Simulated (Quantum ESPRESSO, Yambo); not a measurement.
An input for Yambo 5.3.0 (GaN (honeycomb monolayer)):

```
optics
bss
bse
em1s
dipoles
rim_cut
rim_w
RandQpts= 3000000
RandGvec= 100 RL
CUTGeo= "slab z"
RandGvecW= 9 RL
Chimod= "HARTREE"
BSKmod= "SEX"
BSEmod= "resonant"
BSSmod= "d"
BSENGexx= 20 Ry
BSENGBlk= 4 Ry
% BSEQptR
 1 | 1 |
%
% BSEBands
 12 | 14 |
%
% BEnRange
 0 | 7 | eV
%
% BDmRange
 0.05 | 0.05 | eV
%
BEnSteps= 141
% BLongDir
 1 | 0 | 0 |
%
% BndsRnXs
 5 | 27 |
%
NGsBlkXs= 4 Ry
% LongDrXs
 1 | 1 | 0 |
%
% KfnQP_E
 1.893 | 1.0 | 1.0 |
%
WRbsWF
FFTGvecs= 47 Ry
```

```sh
OMP_NUM_THREADS=2 mpirun -n 4 yambo -F bse14.in -J bse14 -C bse14 > bse14.log
```

The stored states that it reads are on a 27×27×1 mesh. The cell holds 2 atoms: 1 Ga and 1 N. Cell: a = 3.214 Å, b = 3.214 Å, c = 14.000 Å, α = 90.0°, β = 90.0°, γ = 120.0°. Vacuum lies along c.

Question: How long will it take on 4 MPI ranks of Intel Xeon 6975P-C (Granite Rapids), shared host, and how much memory?

It took 6.7 min; on shared hardware allow 3.4 min to 13 min. Peak host memory was 2.8 GiB.

The kernel grows as the square of the matrix size, and full diagonalisation as its cube.

[Paths, hosts, dates, memory and timing lines, banners, echoed tables and standing remarks are left out of the program output.]

[Logs are printed without paths, hosts, clocks, repeated set-up lines and the standing remarks that a program may print on its own settings, such as how far it seeks lower states.]

[Runs of the session that timed out or met a known fault of the program may be left out.]

[Hosts, paths, dates, database ids (printed as entryN), source tags and the programs' standing remarks are cut or masked in the printed files.]

[This study's Quantum ESPRESSO runs used version 7.5.]
